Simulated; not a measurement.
**I(V) of Pt(111) / 5.0 Å / 5 layers Tc(0001) / 4.5 Å / Pt(111)**

Aim: the current through Pt(111) / 5.0 Å / 5 layers Tc(0001) / 4.5 Å / Pt(111) against voltage, with the density solved under bias.

Main program and level: unnamed code; plane-wave DFT, PBE, PAW files; density and current solved under bias between two reservoirs (Landauer), atoms on ideal sites; PAW set dft+soft_1.

## 1. The structure

The cell holds 27 atoms: 22 Pt and 5 Tc. Cell: a = 2.773 Å, b = 2.773 Å, c = 77.372 Å, α = 90.0°, β = 90.0°, γ = 120.0°. It derives from Pt and Tc. Regions: left lead, 11 atoms (11 Pt); right lead, 11 atoms (11 Pt); film, 5 atoms (5 Tc). Vacuum lies along c.

## 2. With a voltage probe of 50 meV

The density is solved on a 8×8 mesh with one point along the slab's normal, since vacuum closes the cell; the transmission takes a finer 16×16 mesh, because tunnelling weighs small parts of the zone. The current is taken at 300 K, and the energy step of 0.036 eV resolves that Fermi function; the density is filled with the wider smearing of 0.1 eV, which the coarser mesh needs. The outer part of each lead acts as a reservoir. The middle film gets a voltage probe: a level width of 0.05 eV and a Fermi level of its own, at which no net current enters it.

m

input.yaml

```yaml
crystal:
  lattice:
    - [2.7731313745, 0.0, 0.0]
    - [-1.3865656872, 2.4016022183, 0.0]
    - [0.0, 0.0, 77.3721246994]
  atoms:
    - { symbol: Pt, position: [0.0, 0.0, 0.0904718596] }
    - { symbol: Pt, position: [0.3333333333, 0.6666666667, 0.1197363045] }
    - { symbol: Pt, position: [0.6666666667, 0.3333333333, 0.1490007495] }
    - { symbol: Pt, position: [0.0, 0.0, 0.1782651945] }
    - { symbol: Pt, position: [0.3333333333, 0.6666666667, 0.2075296395] }
    - { symbol: Pt, position: [0.6666666667, 0.3333333333, 0.2367940844] }
    - { symbol: Pt, position: [0.0, 0.0, 0.2660585294] }
    - { symbol: Pt, position: [0.3333333333, 0.6666666667, 0.2953229744] }
    - { symbol: Pt, position: [0.6666666667, 0.3333333333, 0.3245874193] }
    - { symbol: Pt, position: [0.0, 0.0, 0.3538518643] }
    - { symbol: Pt, position: [0.3333333333, 0.6666666667, 0.3831163093] }
    - { symbol: Tc, position: [0.6666666667, 0.3333333333, 0.4477390661] }
    - { symbol: Tc, position: [0.3333333333, 0.6666666667, 0.475485102] }
    - { symbol: Tc, position: [0.6666666667, 0.3333333333, 0.5032311378] }
    - { symbol: Tc, position: [0.3333333333, 0.6666666667, 0.5309771737] }
    - { symbol: Tc, position: [0.6666666667, 0.3333333333, 0.5587232096] }
    - { symbol: Pt, position: [0.0, 0.0, 0.6168836907] }
    - { symbol: Pt, position: [0.3333333333, 0.6666666667, 0.6461481357] }
    - { symbol: Pt, position: [0.6666666667, 0.3333333333, 0.6754125807] }
    - { symbol: Pt, position: [0.0, 0.0, 0.7046770256] }
    - { symbol: Pt, position: [0.3333333333, 0.6666666667, 0.7339414706] }
    - { symbol: Pt, position: [0.6666666667, 0.3333333333, 0.7632059156] }
    - { symbol: Pt, position: [0.0, 0.0, 0.7924703605] }
    - { symbol: Pt, position: [0.3333333333, 0.6666666667, 0.8217348055] }
    - { symbol: Pt, position: [0.6666666667, 0.3333333333, 0.8509992505] }
    - { symbol: Pt, position: [0.0, 0.0, 0.8802636955] }
    - { symbol: Pt, position: [0.3333333333, 0.6666666667, 0.9095281404] }
kpoints:
  mp_grid: { grid: [8, 8, 1] }
hamiltonian:
  xc: pbe
  pseudopotentials: { kind: paw, paw: { Pt: "soft_1/Pt.paw" } }
scf:
  occupations: { method: fermi_dirac, width: 0.1 }
  max_iter: 80
output:
  current_voltage:
    leads: [[4, 5], [20, 21]]
    bias: [0.5]
    kmesh: [16, 16]
    de: 0.036
    electrode_ends: [10, 16]
    voltage_probe: { sites: [11, 15], broadening: 0.05 }
  write_potential: true
  write_density: true
  volumetric_format: npy
```

Run with:

```sh
$ dft run input.yaml --threads 4 --pin off --max-ram 15360MiB --backend cpu --events-out ev --progress --plain --runs-dir out
```

Numbers of over 12 decimals in the logs are rounded to 6 here.

Output:

```text
Engine: dft, aarch64-unknown-linux-gnu
Pseudopotentials: kind: paw
Pseudopotential: Pt, paw, valence charge 18, recommended cutoff 420 eV (normal), soft_1/Pt.paw
Pseudopotential: Tc, paw, valence charge 15, recommended cutoff 500 eV (normal), Tc.paw
Functional definition: PBE
  parameter kappa = 0.804
  parameter beta = 0.066725
  exchange = pbe_x(kappa = kappa, mu = beta*pi^2/3)
  correlation = pbe_c(beta = beta)
Crystal: 27 atoms, lattice volume = 515.295 Å³
Basis set: ecut = 500 eV, 12907 PW (Γ)
Bands: 283, of which v1, the nominal top of the filled ones, is band 236 counted from 1 (235 counted from 0)
Symmetry: 6 space group operations
Space group: P3m1 (ITA 156), of the structure as read, at distance tolerance 8.0e-5 Å
k-points: 10 of 64 (time reversal used)
Non-local potential: Pt, projectors of the file, l = 0: 3, l = 1: 2, l = 2: 2, l = 3: 1
Non-local potential: Tc, projectors of the file, l = 0: 3, l = 1: 3, l = 2: 2, l = 3: 2
PAW form: soft (Blöchl's): semilocal exchange-correlation on the pseudo side does not see the compensation charge
PAW one-centre angular grid: Pt, 590 points (default); XC on 64 Gauss nodes
PAW one-centre angular grid: Tc, 590 points (default); XC on 64 Gauss nodes
Initial wavefunctions: pseudopotential atomic-orbital guess
Functional: x = pbe(κ = 0.804, μ = 0.219515), c = pbe(β = 0.066725)
SCF iter   1: F=—  HF=-302585.260170 eV  |F-HF|=—  |Δ(HF+E_count)|=         —  Δρ=1.99e-1  dr2=3.27e4  ethr=3.10e-3  ⟨swp⟩=6.7  Hψ=10312  notcnv=0  defer=74
preconditioner: auto → LDOS  [metal: Δε(μ)=0.028 eV  Ē_g=7.094 eV  σ=0.100 eV  W_gap=0.07  n_scr=156 (ndim 8)  ℏωp=26.1 eV  f_vac=0.184  D(μ)=34.95/eV (n_scr^D=428)  β→1.0]
SCF iter   2: F=—  HF=-303361.168002 eV  |F-HF|=—  |Δ(HF+E_count)|=    7.76e2  Δρ=2.93e-1  dr2=1.06e5  ethr=3.10e-3  ⟨swp⟩=9.8  Hψ=10684  notcnv=0  defer=151  recentre
SCF iter   3: F=—  HF=-302544.352361 eV  |F-HF|=—  |Δ(HF+E_count)|=    8.17e2  Δρ=7.12e-2  dr2=6.25e3  ethr=3.10e-3  ⟨swp⟩=4.3  Hψ=8247  notcnv=0  defer=286
SCF iter   4: F=—  HF=-302581.034770 eV  |F-HF|=—  |Δ(HF+E_count)|=    3.67e1  Δρ=1.61e-1  dr2=2.99e4  ethr=3.10e-3  ⟨swp⟩=3.3  Hψ=4139  notcnv=0  defer=147  recentre
SCF iter   5: F=—  HF=-302555.302225 eV  |F-HF|=—  |Δ(HF+E_count)|=    2.57e1  Δρ=1.42e-1  dr2=2.38e4  ethr=3.10e-3  ⟨swp⟩=3.0  Hψ=5204  notcnv=0  defer=142
SCF iter   6: F=—  HF=-302564.123466 eV  |F-HF|=—  |Δ(HF+E_count)|=    8.82e0  Δρ=1.59e-1  dr2=2.91e4  ethr=3.10e-3  ⟨swp⟩=2.6  Hψ=3386  notcnv=0  defer=109
SCF iter   7: F=—  HF=-302530.850081 eV  |F-HF|=—  |Δ(HF+E_count)|=    3.33e1  Δρ=2.40e-2  dr2=7.73e0  ethr=3.10e-3  ⟨swp⟩=2.5  Hψ=6161  notcnv=0  defer=125
SCF iter   8: F=—  HF=-302530.289251 eV  |F-HF|=—  |Δ(HF+E_count)|=   5.61e-1  Δρ=2.34e-2  dr2=8.82e1  ethr=1.64e-3  ⟨swp⟩=2.0  Hψ=3522  notcnv=0  defer=135  recentre
SCF iter   9: F=—  HF=-302530.065274 eV  |F-HF|=—  |Δ(HF+E_count)|=   2.24e-1  Δρ=1.56e-2  dr2=2.20e0  ethr=1.64e-3  ⟨swp⟩=1.5  Hψ=2768  notcnv=0  defer=135
SCF iter  10: F=—  HF=-302529.738376 eV  |F-HF|=—  |Δ(HF+E_count)|=   3.27e-1  Δρ=4.94e-3  dr2=2.38e-1  ethr=4.66e-4  ⟨swp⟩=2.1  Hψ=4865  notcnv=0  defer=144
SCF iter  11: F=—  HF=-302529.705814 eV  |F-HF|=—  |Δ(HF+E_count)|=   3.26e-2  Δρ=1.99e-3  dr2=5.28e-1  ethr=5.06e-5  ⟨swp⟩=2.7  Hψ=4393  notcnv=0  defer=144
SCF iter  12: F=—  HF=-302529.702144 eV  |F-HF|=—  |Δ(HF+E_count)|=   3.67e-3  Δρ=5.11e-4  dr2=1.41e-2  ethr=5.06e-5  ⟨swp⟩=1.3  Hψ=2746  notcnv=0  defer=145
SCF iter  13: F=—  HF=-302529.701611 eV  |F-HF|=—  |Δ(HF+E_count)|=   5.32e-4  Δρ=1.32e-4  dr2=6.28e-4  ethr=2.99e-6  ⟨swp⟩=2.0  Hψ=3715  notcnv=0  defer=145
SCF iter  14: F=—  HF=-302529.701589 eV  |F-HF|=—  |Δ(HF+E_count)|=   2.23e-5  Δρ=5.83e-5  dr2=1.08e-4  ethr=1.33e-7  ⟨swp⟩=2.0  Hψ=3937  notcnv=0  defer=145
SCF iter  15: F=—  HF=-302529.701593 eV  |F-HF|=—  |Δ(HF+E_count)|=   3.55e-6  Δρ=2.70e-5  dr2=1.07e-5  ethr=2.30e-8  ⟨swp⟩=1.8  Hψ=3308  notcnv=0  defer=145
SCF iter  16: F=—  HF=-302529.703122 eV  |F-HF|=—  |Δ(HF+E_count)|=   1.53e-3  Δρ=1.15e-5  dr2=5.02e-6  ethr=2.26e-9  ⟨swp⟩=2.0  Hψ=3844  notcnv=0  defer=147
SCF iter  17: F=—  HF=-302529.703121 eV  |F-HF|=—  |Δ(HF+E_count)|=   2.32e-8  Δρ=4.08e-6  dr2=2.96e-7  ethr=1.07e-9  ⟨swp⟩=1.6  Hψ=2874  notcnv=0  defer=147
SCF iter  18: F=-302529.703121 eV  HF=-302529.703121 eV  |F-HF|=6.94e-8  |Δ(HF+E_count)|=   1.79e-8  Δρ=1.78e-6  dr2=7.21e-8  ethr=2.12e-11  ⟨swp⟩=12.3  Hψ=10035  notcnv=0
SCF 1 converged in 18 iterations: F = -302529.703121 eV  dr2 = 7.21e-8
  greatest PAW one-centre occupation: 1.000 electrons in one spin orbital (limit 2), on the Pt atom at site 18 (counted from 0), in its partial waves of l = 0
bias +0 V, iteration  1: dr2 1.95e-1 eV, mean Fermi level 16.9758 eV
bias +0 V, iteration  2: dr2 1.28e-2 eV, mean Fermi level 16.9744 eV
bias +0 V, iteration  3: dr2 2.64e-3 eV, mean Fermi level 16.9761 eV
bias +0 V, iteration  4: dr2 3.08e-4 eV, mean Fermi level 16.9766 eV
bias +0 V, iteration  5: dr2 1.10e-4 eV, mean Fermi level 16.9771 eV
bias +0 V, iteration  6: dr2 1.90e-5 eV, mean Fermi level 16.9770 eV
bias +0 V, iteration  7: dr2 5.45e-6 eV, mean Fermi level 16.9770 eV
bias +0 V, iteration  8: dr2 3.60e-7 eV, mean Fermi level 16.9769 eV
bias +0 V, iteration  9: dr2 4.57e-8 eV, mean Fermi level 16.9769 eV
transmission: 186 of 1860 steps passed
transmission: 372 of 1860 steps passed
[...]
transmission: 1860 of 1860 steps passed
bias +0.5 V, iteration  1: dr2 3.06e3 eV, mean Fermi level 17.0108 eV
bias +0.5 V, iteration  2: dr2 4.97e2 eV, mean Fermi level 16.9944 eV
bias +0.5 V, iteration  3: dr2 2.50e1 eV, mean Fermi level 16.9884 eV
bias +0.5 V, iteration  4: dr2 8.22e-1 eV, mean Fermi level 16.9915 eV
bias +0.5 V, iteration  5: dr2 8.73e-3 eV, mean Fermi level 16.9910 eV
bias +0.5 V, iteration  6: dr2 4.63e-3 eV, mean Fermi level 16.9913 eV
bias +0.5 V, iteration  7: dr2 1.74e-3 eV, mean Fermi level 16.9911 eV
bias +0.5 V, iteration  8: dr2 4.21e-3 eV, mean Fermi level 16.9911 eV
bias +0.5 V, iteration  9: dr2 1.01e-4 eV, mean Fermi level 16.9910 eV
bias +0.5 V, iteration 10: dr2 2.44e-5 eV, mean Fermi level 16.9910 eV
bias +0.5 V, iteration 11: dr2 5.46e-6 eV, mean Fermi level 16.9910 eV
bias +0.5 V, iteration 12: dr2 5.73e-6 eV, mean Fermi level 16.9910 eV
bias +0.5 V, iteration 13: dr2 1.26e-6 eV, mean Fermi level 16.9910 eV
bias +0.5 V, iteration 14: dr2 1.14e-7 eV, mean Fermi level 16.9910 eV
bias +0.5 V, iteration 15: dr2 5.98e-8 eV, mean Fermi level 16.9910 eV
transmission: 186 of 1860 steps passed
transmission: 372 of 1860 steps passed
[...]
transmission: 1860 of 1860 steps passed
bias +0.5 V, iteration  1: dr2 1.34e0 eV, mean Fermi level 16.9961 eV
bias +0.5 V, iteration  2: dr2 2.65e-1 eV, mean Fermi level 16.9942 eV
bias +0.5 V, iteration  3: dr2 1.44e-2 eV, mean Fermi level 16.9968 eV
bias +0.5 V, iteration  4: dr2 1.74e-4 eV, mean Fermi level 16.9956 eV
bias +0.5 V, iteration  5: dr2 1.90e-4 eV, mean Fermi level 16.9957 eV
bias +0.5 V, iteration  6: dr2 5.11e-5 eV, mean Fermi level 16.9954 eV
bias +0.5 V, iteration  7: dr2 2.40e-7 eV, mean Fermi level 16.9955 eV
bias +0.5 V, iteration  8: dr2 2.04e-6 eV, mean Fermi level 16.9955 eV
bias +0.5 V, iteration  9: dr2 2.79e-8 eV, mean Fermi level 16.9955 eV
transmission: 186 of 1860 steps passed
transmission: 372 of 1860 steps passed
[...]
transmission: 1860 of 1860 steps passed
bias +0.5 V, iteration  1: dr2 3.36e-1 eV, mean Fermi level 16.9930 eV
bias +0.5 V, iteration  2: dr2 4.21e-2 eV, mean Fermi level 16.9939 eV
bias +0.5 V, iteration  3: dr2 1.26e-3 eV, mean Fermi level 16.9928 eV
bias +0.5 V, iteration  4: dr2 8.36e-5 eV, mean Fermi level 16.9932 eV
bias +0.5 V, iteration  5: dr2 7.95e-5 eV, mean Fermi level 16.9931 eV
bias +0.5 V, iteration  6: dr2 3.77e-6 eV, mean Fermi level 16.9933 eV
bias +0.5 V, iteration  7: dr2 6.09e-7 eV, mean Fermi level 16.9932 eV
bias +0.5 V, iteration  8: dr2 2.04e-6 eV, mean Fermi level 16.9933 eV
bias +0.5 V, iteration  9: dr2 2.70e-7 eV, mean Fermi level 16.9932 eV
bias +0.5 V, iteration 10: dr2 5.23e-8 eV, mean Fermi level 16.9932 eV
transmission: 186 of 1860 steps passed
transmission: 372 of 1860 steps passed
[...]
transmission: 1860 of 1860 steps passed
WARN: The output density's exchange-correlation potential varies sharply where the density is thin. Do not read a vacuum level from v_tot or v_xc, or from such a field of the output density. On a cell that repeats whose density bears no net charge and no dipole along the vacuum's axis use v_es (v_loc + v_h of the components); under efield.dipole_correction with no amplitude use v_es + v_field, which holds any externa [...]
SCF converged after 18 iterations
Free energy (F): -302529.703121 eV
Harris-Foulkes:  -302529.703121 eV  (|F-HF|=6.94e-8)
Internal energy: -302528.204100 eV  (E = F + TS)
E sigma→0 (E₀):  -302528.953611 eV
Entropy (-TS):   -1.499021 eV (-55.519 meV/atom)
Fermi energy:    16.972568 eV
--- Per-component energies (eV) ---
  E_band       = -5966.369924
  E_kinetic    = 16247.344345
  E_local      = -641266.272832  (includes V_loc(G=0)·N_el)
  E_nonlocal   = 5913.534822
  E_hartree    = 314082.883431
  E_xc         = -6305.149292
  E_vxc        = -7440.273547  (∫ρ·V_xc dr)
  E_paw        = -225035.651266  (= ΣΔE_a)
  E_vpaw       = -7586.492471  (= ΣTr[D̂ρ^β])
  E_aug_tail   = 0.015225  (compensation charges beyond the density's cutoff)
  E_ewald      = 233835.091467
  E_smearing   = -1.499021  (= −TS)
  E_closure    = 0.000000  (closes the sum)
  Σ components = -302529.703121   (vs F -302529.703121, Δ=0.00e0)
--- Band table (eV; the first three rows and the last of 10) ---
  k-point 0: bands = [... 232 lower, 15.7992, 15.8825, 16.0152, 16.0152, 16.0608, 16.0608, 16.0614, 16.0614, ... 43 higher]
  k-point 1: bands = [... 232 lower, 15.8940, 15.9310, 15.9572, 16.0026, 16.0966, 16.0971, 16.1116, 16.2607, ... 43 higher]
  k-point 2: bands = [... 232 lower, 16.0332, 16.0483, 16.1833, 16.1837, 16.3179, 16.4660, 16.4667, 16.6005, ... 43 higher]
  k-point 9: bands = [... 232 lower, 17.0086, 17.0088, 17.0263, 17.0269, 17.8548, 18.6467, 18.6627, 19.2639, ... 43 higher]
--- Current–voltage curve ---
  leads      : [4, 5] from 7.00 to 29.64 and [20, 21] from 47.73 to 70.37 Å, reservoirs outside 21.41 and 55.96
  electrodes : end at 29.64 and 47.73 Å
  density    : 302 bands, filled at a thermal energy of 1.000e-1 eV; current at 300 K
  bias (V)   current (A)   every other point   every other energy   edges, levels   drop (V)   electrons moved   misfit (meV)   iterations
        +0      0.0000e0            0.0000e0             0.0000e0        0.0000e0     +0.000            0.00e0           28.5   9
      +0.5     2.8453e-6           2.7067e-6            2.8447e-6       5.2106e-9     +0.491           4.71e-3           28.9   34
  At 0 V the conductance is 5.6378e-6 S, 8.4651e13 S/m².
```

Wall time 20 min (4 threads of Arm Neoverse V1, shared host); peak memory 4.6 GiB.

The column dr2 measures how far the density is from self-consistency, as an energy; F and HF (Harris–Foulkes) agree once it is small.

This step gave:

```
free energy                               : -302529.7031 eV
energy at zero smearing                   : -302528.9536 eV
Fermi energy                              : 16.97 eV
conductance at 0 V                        : 8.47e13 S/m²
conductance at 0 V per cell               : 0.07276 G₀
current at 0.5 V                          : 2.85e-6 A
voltage drop at 0.5 V                     : 0.4912 V
cell area                                 : 6.660 Å²
I/V at the lowest positive bias, per cell : 0.07345 G₀
```

Cell area 6.660 Å². The current through one cell, I by bias:

| bias (V) | current through one cell, I (μA) |
| --- | --- |
| 0.000 | 0 |
| 0.500 | 2.85 |

Curves for up to five of the biases; the window between the two Fermi levels is ±V/2. Transmission per spin, zone mean against energy, zero at the mean Fermi level; read off at these points:

| energy (eV) | 0 V | 0.5 V |
| --- | --- | --- |
| -0.540 | - | 0.0261 |
| -0.504 | - | 0.0299 |
| -0.468 | - | 0.0315 |
| -0.432 | - | 0.0314 |
| -0.396 | - | 0.0308 |
| -0.360 | - | 0.0295 |
| -0.324 | - | 0.0271 |
| -0.288 | 0.0271 | 0.0249 |
| -0.252 | 0.0261 | 0.0260 |
| -0.216 | 0.0250 | 0.0281 |
| -0.180 | 0.0246 | 0.0288 |
| -0.144 | 0.0272 | 0.0292 |
| -0.108 | 0.0283 | 0.0292 |
| -0.072 | 0.0284 | 0.0304 |
| -0.036 | 0.0280 | 0.0323 |
| 0.000 | 0.0260 | 0.0333 |
| 0.036 | 0.0278 | 0.0324 |
| 0.072 | 0.0294 | 0.0286 |
| 0.108 | 0.0292 | 0.0276 |
| 0.144 | 0.0275 | 0.0278 |
| 0.180 | 0.0258 | 0.0302 |
| 0.216 | 0.0258 | 0.0315 |
| 0.252 | 0.0276 | 0.0323 |
| 0.288 | 0.0303 | 0.0367 |
| 0.324 | - | 0.0430 |
| 0.360 | - | 0.0455 |
| 0.396 | - | 0.0420 |
| 0.432 | - | 0.0353 |
| 0.468 | - | 0.0287 |
| 0.504 | - | 0.0259 |
| 0.540 | - | 0.0269 |

Open channels of the leads at 0 V, zone mean against energy, zero at the Fermi level:

| energy (eV) | channels left | channels right |
| --- | --- | --- |
| -0.288 | 1.91 | 1.91 |
| -0.252 | 1.91 | 1.91 |
| -0.216 | 1.81 | 1.81 |
| -0.180 | 2 | 2 |
| -0.144 | 2.05 | 2.05 |
| -0.108 | 1.98 | 1.98 |
| -0.072 | 2 | 2 |
| -0.036 | 1.98 | 1.98 |
| 0.000 | 1.84 | 1.84 |
| 0.036 | 1.82 | 1.82 |
| 0.072 | 1.62 | 1.62 |
| 0.108 | 1.35 | 1.35 |
| 0.144 | 1.30 | 1.30 |
| 0.180 | 1.23 | 1.23 |
| 0.216 | 1.16 | 1.16 |
| 0.252 | 1.09 | 1.09 |
| 0.288 | 1.07 | 1.07 |

Hartree potential energy less that at 0 V, planar mean, 0.5 V against z:

| z (Å) | Hartree potential energy less that at 0 V, planar mean, 0.5 V (eV) |
| --- | --- |
| 0 | 0.0138 |
| 2 | 0.106 |
| 4 | 0.198 |
| 6 | 0.265 |
| 8 | 0.266 |
| 10 | 0.266 |
| 12 | 0.266 |
| 14 | 0.266 |
| 16 | 0.266 |
| 18 | 0.264 |
| 20 | 0.261 |
| 22 | 0.259 |
| 24 | 0.259 |
| 26 | 0.258 |
| 28 | 0.258 |
| 30 | 0.260 |
| 32 | 0.105 |
| 34 | -0.0697 |
| 36 | -0.0712 |
| 38 | -0.0765 |
| 40 | -0.0802 |
| 42 | -0.0867 |
| 44 | -0.0876 |
| 46 | -0.187 |
| 48 | -0.231 |
| 50 | -0.233 |
| 52 | -0.232 |
| 54 | -0.230 |
| 56 | -0.229 |
| 58 | -0.228 |
| 60 | -0.229 |
| 62 | -0.230 |
| 64 | -0.233 |
| 66 | -0.233 |
| 68 | -0.234 |
| 70 | -0.233 |
| 72 | -0.223 |
| 74 | -0.142 |
| 76 | -0.0497 |

The biased cycles converged, and the potential of a lead differs from one period to the next by at most 29 meV, within some hundredths of an eV as wanted.

By hand: at 0.5 V the transmission averages 0.0300 per spin between −V/2 and V/2, so I ≈ G0 T V = 7.748×10⁻⁵ S × 0.0300 × 0.5 V = 1.2e-6 A, against 2.8e-6 A from the program's sum. The listed transmission is the coherent part alone; the rest of the current passes by way of the voltage probe.

(Part 1 of 2 ends here.)

[Logs are printed without paths, hosts, clocks, repeated set-up lines and the standing remarks that a program may print on its own settings, such as how far it seeks lower states.]

[Hosts, paths, dates, database ids (printed as entryN), source tags and the programs' standing remarks are cut or masked in the printed files.]
